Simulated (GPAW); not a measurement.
# A 8-layer slab of Au(100): work function by functional and basis

How far do functional and basis move the work function of a 8-layer slab of Au(100)?

Program: GPAW 26.7.0. Level of theory: GPAW, PAW setups; slab in vacuum, relaxation, in the first sound run; inputs show where later runs differ. Results are calculated unless marked as measured.

Most raw output is cut from this account.

## (1) The structure

The cell holds 8 atoms: 8 Au. Cell: a = 2.885 Å, b = 2.885 Å, c = 30.280 Å, α = 90.0°, β = 90.0°, γ = 90.0°. Vacuum lies along c.

As a file:

```cif
data_structure
_symmetry_space_group_name_H-M 'P 1'
_symmetry_Int_Tables_number 1
_cell_length_a 2.8850
_cell_length_b 2.8850
_cell_length_c 30.2800
_cell_angle_alpha 90.000
_cell_angle_beta 90.000
_cell_angle_gamma 90.000
_cell_volume 252.03
loop_
_atom_site_label
_atom_site_type_symbol
_atom_site_fract_x
_atom_site_fract_y
_atom_site_fract_z
_atom_site_occupancy
Au1 Au 0.50000 0.50000 0.26420 1
Au2 Au 0.00000 0.00000 0.33157 1
Au3 Au 0.50000 0.50000 0.39894 1
Au4 Au 0.00000 0.00000 0.46631 1
Au5 Au 0.50000 0.50000 0.53369 1
Au6 Au 0.00000 0.00000 0.60106 1
Au7 Au 0.50000 0.50000 0.66843 1
Au8 Au 0.00000 0.00000 0.73580 1
```

## (2) Relaxing the atoms

The atoms are relaxed first, since the surface dipole, and with it the work function, follows the positions of the outer layers. The lowest 4 atoms are held at bulk positions and keep their forces.

File run.py:

```python
import json
import numpy as np
from ase import Atoms
from ase.constraints import FixAtoms
from ase.optimize import BFGS
from gpaw import GPAW, PW

slab = Atoms(
    ['Au', 'Au', 'Au', 'Au', 'Au', 'Au', 'Au', 'Au'],
    positions=[
        [1.44250, 1.44250, 8.00000],
        [0.00000, 0.00000, 10.04000],
        [1.44250, 1.44250, 12.08000],
        [0.00000, 0.00000, 14.12000],
        [1.44250, 1.44250, 16.16000],
        [0.00000, 0.00000, 18.20000],
        [1.44250, 1.44250, 20.24000],
        [0.00000, 0.00000, 22.28000]],
    cell=[[2.885, 0.0, 0.0], [0.0, 2.885, 0.0], [0.0, 0.0, 30.28]],
    pbc=[True, True, False])

slab.calc = GPAW(mode=PW(400), xc='PBE', kpts={'size': (11, 11, 1), 'gamma': True},
                 occupations={'name': 'fermi-dirac', 'width': 0.1}, nbands='160%',
                 convergence={'density': 1e-05}, maxiter=200,
                 poissonsolver={'dipolelayer': 'xy'},
                 symmetry={'tolerance': 1e-3, 'extra_ids': [1, 1, 1, 1, 0, 0, 0, 0]}, txt='slab.txt')
result = {}
slab.set_constraint(FixAtoms([0, 1, 2, 3]))
path = []
opt = BFGS(slab, maxstep=0.2)
opt.attach(lambda: path.append((slab.get_potential_energy(), slab.positions.tolist(), slab.get_forces().tolist())))
result['relaxed'] = bool(opt.run(fmax=0.03, steps=40))
result['path'] = path
energy = slab.get_potential_energy()
fermi = slab.calc.get_fermi_level()
v = slab.calc.get_electrostatic_potential().mean((0, 1)) - fermi
n = slab.calc.get_pseudo_density().mean((0, 1))
L = slab.cell[2, 2]
z = np.arange(len(v)) * L / len(v)
low, high = slab.positions[:, 2].min(), slab.positions[:, 2].max()
below, above = np.interp([low - 5.8, high + 5.8], z, v)
slopes = [np.interp(x, z, np.gradient(v, z)) for x in (low - 5.8, high + 5.8)]
eps = np.array([[slab.calc.get_eigenvalues(k, s) for k in range(len(slab.calc.get_ibz_k_points()))]
                for s in range(slab.calc.get_number_of_spins())]) - fermi
top, bottom = eps[eps < 0].max(), eps[eps > 0].min()
dipole = slab.get_dipole_moment()[2]
print(f'energy {energy:.4f} eV, Fermi level {fermi:.4f} eV, dipole {dipole:.5f} e A')
print(f'potential 5.8 A off the faces, from the Fermi level: lower {below:.4f} eV, upper {above:.4f} eV')
print(f'slope of the potential there: lower {slopes[0]:.5f}, upper {slopes[1]:.5f} eV/A')
print(f'nearest levels on the mesh: {top:.4f} and {bottom:.4f} eV')
print('magnetic moment', round(slab.get_magnetic_moment(), 3))
result.update(energy=energy, fermi=fermi, dipole=dipole, below=below, above=above, slopes=slopes, edges=[top, bottom],
              z=z.tolist(), v=v.tolist(), n=n.tolist(), positions=slab.positions.tolist(),
              forces=slab.get_forces(apply_constraint=False).tolist(), moments=slab.get_magnetic_moments().tolist())
json.dump(result, open('result.json', 'w'))
```

Run with:

```console
> OMP_NUM_THREADS=1 OPENBLAS_NUM_THREADS=1 python run.py
```

Elapsed: 20 min, on 1 thread of Intel Xeon 6975P-C (Granite Rapids), shared host; peak memory 0.32 GiB.

Relaxation path:

| step | energy less that of the first step (eV) | largest force (eV/Å) |
| --- | --- | --- |
| 1 | 0.0000 | 0.4505 |
| 2 | -0.0031 | 0.4301 |
| 3 | -0.0538 | 0.3611 |
| 4 | -0.0581 | 0.3540 |
| 5 | -0.0723 | 0.3257 |
| 6 | -0.0859 | 0.3212 |
| 7 | -0.1050 | 0.2645 |
| 8 | -0.1152 | 0.2510 |
| 9 | -0.1187 | 0.2305 |
| 10 | -0.1223 | 0.2021 |
| 11 | -0.1259 | 0.1081 |
| 12 | -0.1282 | 0.0477 |
| 13 | -0.1288 | 0.0294 |

The atoms that moved most (Å):

| atom | dx | dy | dz | length |
| --- | --- | --- | --- | --- |
| Au8 | 0.000 | 0.000 | 0.473 | 0.473 |
| Au7 | 0.000 | 0.000 | 0.375 | 0.375 |
| Au6 | 0.000 | 0.000 | 0.260 | 0.260 |
| Au5 | 0.000 | 0.000 | 0.130 | 0.130 |

The relaxed structure:

```
Au
1.0
     2.88500    0.00000    0.00000
     0.00000    2.88500    0.00000
     0.00000    0.00000   30.28000
Au
8
Direct
  0.50000 0.50000 0.26420
  0.00000 0.00000 0.33157
  0.50000 0.50000 0.39894
  0.00000 0.00000 0.46631
  0.50000 0.50000 0.53799
  0.00000 0.00000 0.60964
  0.50000 0.50000 0.68081
  0.00000 0.00000 0.75142
```

Numbers from this step:

```
dipole along the normal                    : -0.002863 e·Å
levels nearest the Fermi level on the mesh : -0.04704, 0.06736 eV from the Fermi level
upper work function                        : 5.142 eV
lower work function                        : 5.093 eV
```

The electrostatic potential energy of an electron (without an applied field's), less the Fermi level, planar mean oscillates, so the rows of the table below give means over windows of 2.16 Å about each position, cut where the curve ends. Its maxima inside the range that stand out by 2 % of the span (Å: eV): 9.0: -1.45, 11.0: -1.65, 13.1: -1.62, 15.2: -0.433, 17.4: -0.372, 19.6: -0.467, 21.7: -0.464. Its minima: 8.0: -19.5, 10.1: -19.9, 12.1: -19.9, 14.2: -19.8, 16.3: -19.7, 18.5: -19.7, 20.7: -19.6, 22.7: -19.2.

The electrostatic potential energy of an electron (without an applied field's), less the Fermi level, planar mean by z; means over each step:

| z (Å) | electrostatic potential energy of an electron (without an applied field's), less the Fermi level, planar mean (eV) |
| --- | --- |
| 1.08 | 5.09 |
| 3.24 | 5.09 |
| 5.40 | 4.96 |
| 7.56 | -7.39 |
| 9.72 | -9.62 |
| 11.88 | -9.62 |
| 14.04 | -9.38 |
| 16.20 | -9.06 |
| 18.36 | -9.04 |
| 20.52 | -9.04 |
| 22.68 | -8.50 |
| 24.84 | 4.58 |
| 27.00 | 5.14 |
| 29.16 | 5.14 |

The pseudo valence density, planar mean oscillates, so the rows of the table below give means over windows of 2.16 Å about each position, cut where the curve ends. Its maxima inside the range that stand out by 2 % of the span (Å: e/Å³): 8.0: 1.11, 9.9: 1.09, 12.1: 1.12, 14.1: 1.10, 16.2: 1.10, 18.4: 1.09, 20.5: 1.10, 22.7: 1.10. Its minima: 9.1: 0.338, 11.0: 0.337, 13.2: 0.344, 15.1: 0.283, 17.3: 0.284, 19.5: 0.290, 21.6: 0.293.

The pseudo valence density, planar mean by z; means over each step:

z (Å), pseudo valence density, planar mean (e/Å³) and a bar:
```
     3.24       0.00 
     5.40       0.01 
     7.56       0.54 #########################
     9.72       0.64 ##############################
    11.88       0.63 ##############################
    14.04       0.62 #############################
    16.20       0.61 #############################
    18.36       0.61 #############################
    20.52       0.61 #############################
    22.68       0.60 ############################
    24.84       0.03 #
    27.00       0.00
```

The relaxation lowered the energy of the cell by 0.129 eV (energies extrapolated to zero smearing; the optimiser's log prints free energies). The largest force left on a free atom is 0.029 eV/Å.

## (3) The slab's potential

The work function is the vacuum plateau of the electrostatic potential less the Fermi level; a dipole layer lets the two faces have plateaus of their own.

This step: GPAW, PAW setups; slab in vacuum (GPAW 26.7.0).

Changes to run.py since step 2:

```diff
@@ -3,4 +3,2 @@
 from ase import Atoms
-from ase.constraints import FixAtoms
-from ase.optimize import BFGS
 from gpaw import GPAW, PW
@@ -14,6 +12,6 @@
         [0.00000, 0.00000, 14.12000],
-        [1.44250, 1.44250, 16.16000],
-        [0.00000, 0.00000, 18.20000],
-        [1.44250, 1.44250, 20.24000],
-        [0.00000, 0.00000, 22.28000]],
+        [1.44250, 1.44250, 16.29019],
+        [-0.00000, -0.00000, 18.45980],
+        [1.44250, 1.44250, 20.61478],
+        [0.00000, -0.00000, 22.75292]],
     cell=[[2.885, 0.0, 0.0], [0.0, 2.885, 0.0], [0.0, 0.0, 30.28]],
@@ -25,10 +23,4 @@
                  poissonsolver={'dipolelayer': 'xy'},
-                 symmetry={'tolerance': 1e-3, 'extra_ids': [1, 1, 1, 1, 0, 0, 0, 0]}, txt='slab.txt')
+                 symmetry={'tolerance': 1e-3}, txt='slab.txt')
 result = {}
-slab.set_constraint(FixAtoms([0, 1, 2, 3]))
-path = []
-opt = BFGS(slab, maxstep=0.2)
-opt.attach(lambda: path.append((slab.get_potential_energy(), slab.positions.tolist(), slab.get_forces().tolist())))
-result['relaxed'] = bool(opt.run(fmax=0.03, steps=40))
-result['path'] = path
 energy = slab.get_potential_energy()
```

The job ended after 3.5 min (1 thread; peak memory 0.32 GiB).

Numbers from this step:

| Property | Result |
| --- | --- |
| dipole along the normal | -0.003027 e·Å |
| levels nearest the Fermi level on the mesh | -0.04701, 0.06736 eV from the Fermi level |
| upper work function | 5.143 eV |
| lower work function | 5.092 eV |

The electrostatic potential energy of an electron (without an applied field's), less the Fermi level, planar mean oscillates, so the rows of the table below give means over windows of 2.16 Å about each position, cut where the curve ends. Its maxima inside the range that stand out by 2 % of the span (Å: eV): 9.0: -1.45, 11.0: -1.65, 13.1: -1.62, 15.2: -0.433, 17.4: -0.372, 19.6: -0.467, 21.7: -0.464. Its minima: 8.0: -19.5, 10.1: -19.9, 12.1: -19.9, 14.2: -19.8, 16.3: -19.7, 18.5: -19.7, 20.7: -19.6, 22.7: -19.2.

Electrostatic potential energy of an electron (without an applied field's), less the Fermi level, planar mean against z; means over each step:

(Unchanged from step 2.)

The pseudo valence density, planar mean oscillates, so the rows of the table below give means over windows of 2.16 Å about each position, cut where the curve ends. Its maxima inside the range that stand out by 2 % of the span (Å: e/Å³): 8.0: 1.11, 9.9: 1.09, 12.1: 1.12, 14.1: 1.10, 16.2: 1.10, 18.4: 1.09, 20.5: 1.10, 22.7: 1.10. Its minima: 9.1: 0.338, 11.0: 0.337, 13.2: 0.344, 15.1: 0.283, 17.3: 0.284, 19.5: 0.290, 21.6: 0.293.

Table of pseudo valence density, planar mean by z; means over each step:

z (Å), pseudo valence density, planar mean (e/Å³) and a bar:
```
     3.24       0.00 
     5.40       0.01 
     7.56       0.54 #########################
     9.72       0.64 ##############################
    11.88       0.63 ##############################
    14.04       0.62 #############################
    16.20       0.61 #############################
    18.36       0.61 #############################
    20.52       0.61 #############################
    22.68       0.60 ############################
    24.84       0.03 #
    27.00       0.00
```

Force by atom:

| atom | x (eV/Å) | y (eV/Å) | z (eV/Å) | size |
| --- | --- | --- | --- | --- |
| Au1 | 0.000 | 0.000 | -0.454 | 0.454 |
| Au2 | 0.000 | 0.000 | -0.141 | 0.141 |
| Au3 | 0.000 | 0.000 | 0.010 | 0.010 |
| Au4 | 0.000 | 0.000 | 0.568 | 0.568 |
| Au5 | 0.000 | 0.000 | 0.023 | 0.023 |
| Au6 | 0.000 | 0.000 | -0.029 | 0.029 |
| Au7 | 0.000 | 0.000 | 0.017 | 0.017 |
| Au8 | 0.000 | 0.000 | 0.008 | 0.008 |

The potential is flat to 3.7e-5 eV/Å where it is read, so the vacuum is wide enough.

## (4) Self-consistent run: xc = "vdW-DF2"

The same geometry under vdW-DF2, to see how far the functional moves the levels against the vacuum (the van der Waals functionals take revPBE setups).

Changes to run.py since step 3:

```diff
@@ -19,3 +19,3 @@
 
-slab.calc = GPAW(mode=PW(400), xc='PBE', kpts={'size': (11, 11, 1), 'gamma': True},
+slab.calc = GPAW(mode=PW(400), xc='vdW-DF2', kpts={'size': (11, 11, 1), 'gamma': True},
                  occupations={'name': 'fermi-dirac', 'width': 0.1}, nbands='160%',
```

Wall time 3.2 min (1 thread); peak memory 0.47 GiB.

This step gave:

```
dipole along the normal                    : -0.003021 e·Å
levels nearest the Fermi level on the mesh : -0.1440, 0.01148 eV from the Fermi level
upper work function                        : 5.475 eV
lower work function                        : 5.425 eV
```

The electrostatic potential energy of an electron (without an applied field's), less the Fermi level, planar mean oscillates, so the rows of the table below give means over windows of 2.16 Å about each position, cut where the curve ends. Its maxima inside the range that stand out by 2 % of the span (Å: eV): 9.0: -1.87, 11.0: -2.08, 13.1: -2.06, 15.2: -0.862, 17.4: -0.794, 19.6: -0.883, 21.7: -0.868. Its minima: 8.0: -19.7, 10.1: -20.2, 12.1: -20.2, 14.2: -20.0, 16.3: -19.9, 18.5: -20.0, 20.7: -19.9, 22.7: -19.4.

The electrostatic potential energy of an electron (without an applied field's), less the Fermi level, planar mean by z; means over each step:

| z (Å) | electrostatic potential energy of an electron (without an applied field's), less the Fermi level, planar mean (eV) |
| --- | --- |
| 1.08 | 5.43 |
| 3.24 | 5.42 |
| 5.40 | 5.26 |
| 7.56 | -7.50 |
| 9.72 | -9.97 |
| 11.88 | -9.99 |
| 14.04 | -9.74 |
| 16.20 | -9.41 |
| 18.36 | -9.39 |
| 20.52 | -9.38 |
| 22.68 | -8.71 |
| 24.84 | 4.82 |
| 27.00 | 5.47 |
| 29.16 | 5.47 |

The pseudo valence density, planar mean oscillates, so the rows of the table below give means over windows of 2.16 Å about each position, cut where the curve ends. Its maxima inside the range that stand out by 2 % of the span (Å: e/Å³): 8.0: 1.11, 9.9: 1.09, 12.1: 1.12, 14.1: 1.11, 16.2: 1.10, 18.4: 1.10, 20.5: 1.10, 22.7: 1.11. Its minima: 9.1: 0.334, 11.0: 0.334, 13.2: 0.341, 15.1: 0.280, 17.3: 0.281, 19.5: 0.286, 21.6: 0.289.

Pseudo valence density, planar mean against z; means over each step:

| z (Å) | pseudo valence density, planar mean (e/Å³) |
| --- | --- |
| 3.24 | 2.3e-5 |
| 5.40 | 0.00661 |
| 7.56 | 0.539 |
| 9.72 | 0.635 |
| 11.88 | 0.633 |
| 14.04 | 0.623 |
| 16.20 | 0.611 |
| 18.36 | 0.611 |
| 20.52 | 0.613 |
| 22.68 | 0.596 |
| 24.84 | 0.0284 |
| 27.00 | 8.5e-5 |

Force by atom:

| atom | x (eV/Å) | y (eV/Å) | z (eV/Å) | size |
| --- | --- | --- | --- | --- |
| Au1 | 0.00 | 0.00 | -1.61 | 1.61 |
| Au2 | 0.00 | 0.00 | -0.14 | 0.14 |
| Au3 | 0.00 | 0.00 | 0.01 | 0.01 |
| Au4 | 0.00 | 0.00 | 0.73 | 0.73 |
| Au5 | 0.00 | 0.00 | 0.03 | 0.03 |
| Au6 | 0.00 | 0.00 | -0.04 | 0.04 |
| Au7 | 0.00 | 0.00 | -0.01 | 0.01 |
| Au8 | 0.00 | 0.00 | 1.04 | 1.04 |

The upper face's work function is 5.475 eV, against 5.143 eV in the first plane-wave PBE run at this geometry.

## (5) Self-consistent run: xc = "RPBE"

The same geometry under RPBE, to see how far the functional moves the levels against the vacuum.

Changes to run.py since step 4:

```diff
@@ -19,3 +19,3 @@
 
-slab.calc = GPAW(mode=PW(400), xc='vdW-DF2', kpts={'size': (11, 11, 1), 'gamma': True},
+slab.calc = GPAW(mode=PW(400), xc='RPBE', kpts={'size': (11, 11, 1), 'gamma': True},
                  occupations={'name': 'fermi-dirac', 'width': 0.1}, nbands='160%',
```

Elapsed: 2.5 min, on 1 thread; peak memory 0.32 GiB.

Numbers from this step:

```
dipole along the normal                    : -0.002960 e·Å
levels nearest the Fermi level on the mesh : -0.03689, 0.06515 eV from the Fermi level
upper work function                        : 4.957 eV
lower work function                        : 4.907 eV
```

The upper face's work function is 4.957 eV, against 5.143 eV in the first plane-wave PBE run at this geometry.

## (6) Self-consistent run: xc = "LDA"

The same geometry under LDA, to see how far the functional moves the levels against the vacuum.

Changes to run.py since step 5:

```diff
@@ -19,3 +19,3 @@
 
-slab.calc = GPAW(mode=PW(400), xc='RPBE', kpts={'size': (11, 11, 1), 'gamma': True},
+slab.calc = GPAW(mode=PW(400), xc='LDA', kpts={'size': (11, 11, 1), 'gamma': True},
                  occupations={'name': 'fermi-dirac', 'width': 0.1}, nbands='160%',
```

Wall time 6.1 min (1 thread); peak memory 0.32 GiB.

This step gave:

| Quantity | Value |
| --- | --- |
| dipole along the normal | -0.003038 e·Å |
| levels nearest the Fermi level on the mesh | -0.05521, 0.07276 eV from the Fermi level |
| upper work function | 5.567 eV |
| lower work function | 5.516 eV |

The upper face's work function is 5.567 eV, against 5.143 eV in the first plane-wave PBE run at this geometry.

## (7) OptPBE vdW: xc = "optPBE-vdW"

The same geometry under optPBE-vdW, to see how far the functional moves the levels against the vacuum (the van der Waals functionals take revPBE setups).

Changes to run.py since step 6:

```diff
@@ -19,3 +19,3 @@
 
-slab.calc = GPAW(mode=PW(400), xc='LDA', kpts={'size': (11, 11, 1), 'gamma': True},
+slab.calc = GPAW(mode=PW(400), xc='optPBE-vdW', kpts={'size': (11, 11, 1), 'gamma': True},
                  occupations={'name': 'fermi-dirac', 'width': 0.1}, nbands='160%',
```

The job ended after 3.2 min (1 thread; peak memory 0.47 GiB).

This step gave:

* dipole along the normal: -0.002943 e·Å
* levels nearest the Fermi level on the mesh: -0.1574, 0.03041 eV from the Fermi level
* upper work function: 5.297 eV
* lower work function: 5.248 eV

The electrostatic potential energy of an electron (without an applied field's), less the Fermi level, planar mean oscillates, so the rows of the table below give means over windows of 2.16 Å about each position, cut where the curve ends. Its maxima inside the range that stand out by 2 % of the span (Å: eV): 9.0: -1.55, 11.0: -1.74, 13.1: -1.72, 15.2: -0.535, 17.4: -0.472, 19.6: -0.565, 21.7: -0.565. Its minima: 8.0: -19.4, 10.1: -19.9, 12.1: -19.9, 14.2: -19.7, 16.3: -19.6, 18.5: -19.6, 20.7: -19.6, 22.7: -19.2.

Table of electrostatic potential energy of an electron (without an applied field's), less the Fermi level, planar mean by z; means over each step:

| z (Å) | electrostatic potential energy of an electron (without an applied field's), less the Fermi level, planar mean (eV) |
| --- | --- |
| 1.08 | 5.25 |
| 3.24 | 5.25 |
| 5.40 | 5.09 |
| 7.56 | -7.37 |
| 9.72 | -9.65 |
| 11.88 | -9.66 |
| 14.04 | -9.42 |
| 16.20 | -9.09 |
| 18.36 | -9.07 |
| 20.52 | -9.08 |
| 22.68 | -8.50 |
| 24.84 | 4.68 |
| 27.00 | 5.30 |
| 29.16 | 5.30 |

The upper face's work function is 5.297 eV, against 5.143 eV in the first plane-wave PBE run at this geometry.

## (8) Self-consistent run: xc = "revPBE"

The same geometry under revPBE, to see how far the functional moves the levels against the vacuum.

Changes to run.py since step 7:

```diff
@@ -19,3 +19,3 @@
 
-slab.calc = GPAW(mode=PW(400), xc='optPBE-vdW', kpts={'size': (11, 11, 1), 'gamma': True},
+slab.calc = GPAW(mode=PW(400), xc='revPBE', kpts={'size': (11, 11, 1), 'gamma': True},
                  occupations={'name': 'fermi-dirac', 'width': 0.1}, nbands='160%',
```

Elapsed: 2.8 min, on 1 thread; peak memory 0.32 GiB.

Numbers from this step:

| Property | Result |
| --- | --- |
| dipole along the normal | -0.002965 e·Å |
| levels nearest the Fermi level on the mesh | -0.04021, 0.06632 eV from the Fermi level |
| upper work function | 4.980 eV |
| lower work function | 4.930 eV |

The upper face's work function is 4.980 eV, against 5.143 eV in the first plane-wave PBE run at this geometry.

[end of part 1 of 2]

[Logs are printed without paths, hosts, clocks, repeated set-up lines and the standing remarks that a program may print on its own settings, such as how far it seeks lower states.]

[Hosts, paths, dates, database ids (printed as entryN), source tags and the programs' standing remarks are cut or masked in the printed files.]
